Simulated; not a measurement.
# P (honeycomb bilayer): band gap by G0W0 on PBE

Wanted: the gap of P (honeycomb bilayer) with a many-body correction, and the time that it takes.

Calculated with an electronic-structure code; PBE, then G0W0 on it, plane waves, PAW.

Most raw output is cut from this account.

## Step 1: Starting point

The cell holds 4 atoms: 4 P. Cell: a = 3.280 Å, b = 3.280 Å, c = 38.800 Å, α = 90.0°, β = 90.0°, γ = 120.0°. Regions: layer 1 (P-hc), 2 atoms (2 P); layer 2 (P-hc), 2 atoms (2 P). Vacuum lies along c.

The start is a generated structure, not a measured one. At the settings of the band run the largest force is still 0.09 eV/Å. The Coulomb interaction is cut off across the vacuum.

## Step 2: Relaxing the structure

The structure is relaxed first.

This step: DFT, PBE-D3(BJ), plane waves, PAW; PAW set soft_1.

File input.yaml:

```yaml
crystal:
  lattice:
    - [3.28, 0.0, 0.0]
    - [-1.64, 2.8405633244, 0.0]
    - [0.0, 0.0, 38.8]
  atoms:
    - { symbol: P, position: [0.3333333333, 0.6666666667, 0.4574742268] }
    - { symbol: P, position: [0.6666666667, 0.3333333333, 0.4255154639] }
    - { symbol: P, position: [0.6666666667, 0.3333333333, 0.5744845361] }
    - { symbol: P, position: [0.3333333333, 0.6666666667, 0.5425257732] }
  periodic: [true, true, false]
kpoints:
  mp_grid: { grid: [9, 9, 1] }
hamiltonian:
  xc: pbe
  dispersion: d3bj
  pseudopotentials: { kind: paw, paw: { folder: soft_1 } }
scf:
  occupations: { method: fermi_dirac, width: 0.02 }
relax:
  f_tol: 0.01
  max_steps: 100
  cell: {}
```

The run is started by

```
$ dft run input.yaml --threads 3 --pin off --max-ram 92160MiB --backend cuda --events-out ev --progress --plain --runs-dir out --devices 1 --max-vram 13GiB
```

Wall time 10 s (1 × NVIDIA H100 80GB HBM3 (shared by 6 runs) with 3 threads of AMD EPYC 7R13 (Zen 3), shared host); peak memory 0.96 GiB.

Relaxation path:

```tsv
step	energy less that of the first step (eV)	largest force component (eV/Å)	volume (Å³)
1	0.0000	0.3215	361.50
2	-0.0861	0.0432	358.59
3	-0.0920	0.1790	353.27
4	-0.0954	0.0543	354.53
5	-0.0965	0.0242	354.97
6	-0.0966	0.0030	355.11
7*	-0.0966	0.0030	355.11
```

Relaxation steps marked * repeat the geometry before them on a plane-wave basis chosen anew for their cell, so energy and pressure can jump there.

Forces are held to the 12 operations that the run works with; a distortion that breaks them can't arise in this run.

```tsv
cell as run	before	after	change
a (Å)	3.280	3.251	-0.9 %
b (Å)	3.280	3.251	-0.9 %
```

The atoms that moved most (Å, along periodic axes as changes of fractional coordinates times the final cell, across vacuum about the mean position):

```tsv
atom	dx	dy	dz	length
P2	0.000	0.000	-0.313	0.313
P3	0.000	0.000	0.313	0.313
P4	0.000	0.000	0.307	0.307
P1	0.000	0.000	-0.307	0.307
```

The program's warnings for this run: band table not solved further.

## Step 3: The PBE band structure

Levels along a band path and on the mesh show where this functional puts the band edges.

This step: DFT, PBE, plane waves, PAW; PAW set soft_1.

The cell differs from the one that the last finished run ended in (c 38.800 → 36.000 Å).

File input.yaml:

```yaml
crystal:
  lattice:
    - [3.2508893006, 0.0, 0.0]
    - [-1.6254446503, 2.8153527192, 0.0]
    - [0.0, 0.0, 36.0]
  atoms:
    - { symbol: P, position: [0.3333333333, 0.6666666667, 0.4456512842] }
    - { symbol: P, position: [0.6666666667, 0.3333333333, 0.4110341865] }
    - { symbol: P, position: [0.6666666667, 0.3333333333, 0.5889658135] }
    - { symbol: P, position: [0.3333333333, 0.6666666667, 0.5543487158] }
  periodic: [true, true, false]
kpoints:
  mp_grid: { grid: [6, 6, 1] }
  band_path:
    path:
      - [0, 0, 0]
      - [0.5, 0, 0]
      - [0.3333333333333, 0.3333333333333, 0]
      - [0, 0, 0]
    npoints: 10
hamiltonian:
  xc: pbe
  pseudopotentials: { kind: paw, paw: { folder: soft_1 } }
scf:
  occupations: { method: fermi_dirac, width: 0.02 }
  n_extra_bands: 5
output:
  eigenvalues: true
  forces: true
  stress: true
  write_density: true
  write_potential: true
  elf: true
  volumetric_format: npy
```

The job ended after 9.4 s (1 × NVIDIA H100 80GB HBM3 (shared by 6 runs) with 3 threads; peak memory 0.98 GiB).

This step gave:

| Quantity | Value |
| --- | --- |
| filled bands | 10 |
| gap | 1.487 eV |
| valence top at | k = (0.133, 0.133, 0.000) |
| conduction bottom at | k = (0.350, 0.000, 0.000) |
| least direct gap | 1.764 eV |
| cell height | 36 Å |
| thickness between outer atoms | 6.406 Å |
| ionisation potential (top face) | 5.857 eV |
| electron affinity (top face) | 4.370 eV |

Over mesh and path the gap is 1.487 eV, from k = (0.133, 0.133, 0.000) to k = (0.350, 0.000, 0.000). The least direct gap found is 1.764 eV, at k = (0.300, 0.000, 0.000). On the 6×6×1 mesh alone the same run gives 1.517 eV, so that mesh misses an edge of PBE: 1.517 − 1.487 = +0.030 eV. The program's warnings for this run: xc potential rough in thin density.

Electronic bands along the path, in eV, zero at the top of the highest nominally filled band:

```tsv
point	band 7	band 8	band 9	band 10	band 11	band 12	band 13	band 14
Γ	-0.34	-0.33	-0.33	-0.30	3.68	3.68	3.68	3.71
halfway	-1.72	-1.71	-0.74	-0.03	1.91	2.09	4.60	4.92
M	-2.55	-2.54	-1.87	-1.55	1.67	1.79	2.83	3.55
halfway	-2.99	-2.74	-1.79	-1.48	2.43	2.83	3.93	4.16
K	-2.31	-2.09	-2.02	-1.83	1.64	1.95	4.83	4.91
halfway	-3.05	-3.03	-0.66	-0.01	3.06	3.44	3.93	4.09
Γ	-0.34	-0.33	-0.33	-0.30	3.68	3.68	3.68	3.71
```

ELF in the ca plane at fractional y = 0.333, with atoms of P within 0.2 Å of it. It is the smooth field of the valence electrons, not physical close to the nuclei.

Ten even steps from '0' (0.00) to '9' (0.97), each cell a mean:
```
00000014688877765432000123467778887520000000
00000147999832553100000001246426999852000000
00000258999700352100000000144103999863100000
00000137899833663210000001256436999852000000
00000013678877775432000134567777886420000000
00000000123445666775200467666554321000000000
00000000000123566786201577765421100000000000
00000000134455666665200367666655432100000000
```
Columns run along c (16.0 Å, from fractional 0.28 to 0.73 of the cell), rows up along a (3.3 Å). Atoms in or near the plane, at fractional coordinates: P at (0.41, 0.67), P at (0.59, 0.67).

Electrostatic potential energy in the ca plane at fractional y = 0.333, with atoms of P within 0.2 Å of it. With pseudopotentials it is smooth inside the atoms' cores, unlike the true potential.

Values in eV, 5 rows by 16 columns, each cell a mean:
```
  0   0   0  -4 -31 -16  -3  -1  -1  -4 -21 -26  -2   0   0   0
  0   0   0  -7 -50 -28  -2  -1  -1  -3 -37 -44  -3   0   0   0
  0   0   0  -4 -33 -16  -3  -1  -1  -4 -22 -27  -2   0   0   0
  0   0   0  -1  -6 -10  -7  -1  -1  -9  -9  -5  -1   0   0   0
  0   0   0  -1  -5 -10  -7  -1  -1  -9  -9  -5  -1   0   0   0
```
Columns run along c (16.0 Å, from fractional 0.28 to 0.73 of the cell; values clipped at the 3rd and 97th percentile), rows up along a (3.3 Å). Atoms in or near the plane, at fractional coordinates: P at (0.41, 0.67), P at (0.59, 0.67).

## Step 4: One-shot GW

G0W0 replaces the xc potential by a self-energy built once from the orbitals of the start. Levels are corrected in the window of bands that the input names, at points of the mesh.

This step: G0W0 on PBE, plane waves, PAW; PAW set soft_1.

input.yaml, the sections that differ from step 3:

```yaml
kpoints:
  mp_grid: { grid: [6, 6, 1] }
scf:
  occupations: { method: fixed }
  convergence: { dr2_threshold: 1.0e-10 }
gw:
  n_empty_bands: 535
  ecut_chi: 80.0
  qp_bands: [v2, c2]
  qp_kpoints: band_edges
  screening: { model: contour_deformation }
# crystal, hamiltonian: as in step 3
# output: removed
```

It took 24 s on 1 × NVIDIA H100 80GB HBM3 (shared by 6 runs) with 3 threads; peak memory 1.8 GiB; 26 s of CPU time.

Numbers from this step:

| Property | Result |
| --- | --- |
| bands summed | 545 |
| plane waves in the screening matrix | 563 |
| q-points in the mesh | 36 |
| G0W0 gap over the corrected points | 2.539 eV |
| k of the valence top | 0.1667, 0.1667, 0 |
| k of the conduction bottom | 0, 0.3333, 0 |
| starting gap on the mesh | 1.517 eV |
| Z at the valence top | 0.7306 |
| Z at the conduction bottom | 0.7566 |
| least direct G0W0 gap over the corrected points | 2.853 eV |

Over 6 of 7 irreducible mesh points the G0W0 gap is 2.539 eV, from k = (0.167, 0.167, 0.000) to k = (0.000, 0.333, 0.000). The PBE gap of this run on the mesh is 1.517 eV. The two states that bound the G0W0 gap lie that far apart at the start, so the correction of the gap is 2.539 − 1.517 = +1.022 eV. The program's warnings for this run: eigensolver not converged.

Labels follow the order of the start: v1 is the top filled band, c1 the lowest empty one; levels that stay degenerate share a row, the window can cut a multiplet, doubted levels are not marked in this list, bands outside the window were not corrected, and the list may be a part of the corrected levels. Levels before and after the correction, in eV, zero at the valence-band top of each column:

```tsv
	conduction bottom	valence top
Kohn-Sham	1.52	0.00
G0W0	2.54	0.00
```

```tsv
	level	occupation	energy (eV)
Kohn-Sham	(0 0.333 0) v2	2	-0.813
Kohn-Sham	(0 0.333 0) v1	2	-0.342
Kohn-Sham	(0 0.333 0) c1	0	1.517
Kohn-Sham	(0 0.333 0) c2	0	1.810
Kohn-Sham	(0.167 0.167 0) v2	2	-0.644
Kohn-Sham	(0.167 0.167 0) v1	2	0.000
Kohn-Sham	(0.167 0.167 0) c1	0	3.074
Kohn-Sham	(0.167 0.167 0) c2	0	3.450
G0W0	(0 0.333 0) v2	2	-0.856
G0W0	(0 0.333 0) v1	2	-0.314
G0W0	(0 0.333 0) c1	0	2.539
G0W0	(0 0.333 0) c2	0	2.871
G0W0	(0.167 0.167 0) v2	2	-0.720
G0W0	(0.167 0.167 0) v1	2	0.000
G0W0	(0.167 0.167 0) c1	0	4.111
G0W0	(0.167 0.167 0) c2	0	4.543
```

The parts of the quasiparticle energy for the two states that bound the G0W0 gap, in eV on the run's own scale (QP = start + Σx + Σc − Vxc, with Σc at the quasiparticle energy):

```tsv
edge	k	band	start	Σx	Σc	Vxc	Z	QP
valence top	(0.167, 0.167, 0.000)	10	−5.872	−15.479	1.414	−13.504	0.731	−6.434
conduction bottom	(0.000, 0.333, 0.000)	11	−4.355	−8.000	−3.569	−12.029	0.757	−3.894
```

## Step 5: Side by side

Each gap is the least one over the points named; times are wall times on shared hosts, not benchmarks. A G0W0 time includes the run's own self-consistent start. Rows marked * are further runs, not shown as steps, whose inputs differ from the G0W0 step on the same start in the columns given; solver thresholds can differ too.

```tsv
level	mesh	files, cutoff	bands summed, screening	points	gap (eV)	valence top	conduction bottom	least direct gap (eV)	time
PBE	6×6×1	soft_1 PAW, 420 eV	-	mesh and path	1.487	(0.133, 0.133, 0.000)	(0.350, 0.000, 0.000)	1.764	9.4 s
G0W0@PBE*	6×6×1	soft_1 PAW, 420 eV	228, 44 eV	6 of 7 irreducible mesh points	2.436	(0.167, 0.167, 0.000)	(0.000, 0.333, 0.000)	2.751	13 s
G0W0@PBE	6×6×1	soft_1 PAW, 420 eV	545, 80 eV	6 of 7 irreducible mesh points	2.539	(0.167, 0.167, 0.000)	(0.000, 0.333, 0.000)	2.853	24 s
```

## Step 6: What came out

```json
{
  "PBE gap over mesh and path": "1.487 eV, from k = (0.133, 0.133, 0.000) to k = (0.350, 0.000, 0.000)",
  "G0W0@PBE gap over 6 of 7 irreducible mesh points": "2.539 eV, from k = (0.167, 0.167, 0.000) to k = (0.000, 0.333, 0.000)",
  "GW settings": "6×6×1 mesh, 535 empty bands, screening to 80 eV, PAW set soft_1 files",
  "known limits": "finite bands, screening cutoff and k mesh; no spin-orbit coupling in G0W0"
}
```

What this shows: Over 6 of 7 irreducible mesh points the G0W0 gap is 2.539 eV, from k = (0.167, 0.167, 0.000) to k = (0.000, 0.333, 0.000). The PBE gap of this run on the mesh is 1.517 eV. The two states that bound the G0W0 gap lie that far apart at the start, so the correction of the gap is 2.539 − 1.517 = +1.022 eV. The valence state moves by −6.434 − (−5.872) = −0.562 eV and the conduction state by −3.894 − (−4.355) = +0.461 eV, on the run's own scale; with 228 bands the edge states move by −0.257 and +0.661 eV, so the split between the edges depends on the bands and cutoff. Over mesh and path, PBE puts the valence top at k = (0.133, 0.133, 0.000) and conduction bottom at k = (0.350, 0.000, 0.000), where no G0W0 correction was computed. The G0W0 gap over the whole zone is therefore not known from this run; at its settings it can only be equal to or under the 2.539 eV found, and no correction is carried over from another point. For the start itself the gap is 1.487 eV over mesh and path and 1.517 eV on the mesh of the G0W0 run. From 228 bands and 44 eV to 545 bands and 80 eV the gap moves by 2.539 − 2.436 = +0.103 eV; bands and screening cutoff rise together, so their parts are not told apart. Two runs can't test a law of convergence, so the limit is not known. For the G0W0 step: the program's warnings for this run: eigensolver not converged. The G0W0 runs are scalar-relativistic. No pair of G0W0 runs that differ in the mesh alone is shown (6×6×1 is a supercell whose nearest images lie 20 Å apart), so the error from the mesh is not known here. G0W0 is shown with one set of atomic data (soft_1 PAW), so the error from the files is not known here.

[Paths, hosts, dates, memory and timing lines, banners, echoed tables and standing remarks are left out of the program output.]

[Logs are printed without paths, hosts, clocks, repeated set-up lines and the standing remarks that a program may print on its own settings, such as how far it seeks lower states.]

[Runs of the session that timed out or met a known fault of the program may be left out.]

[Cells called generated may have been cut or substituted from an entry of the Crystallography Open Database or the Materials Project.]

[Hosts, paths, dates, database ids (printed as entryN), source tags and the programs' standing remarks are cut or masked in the printed files.]
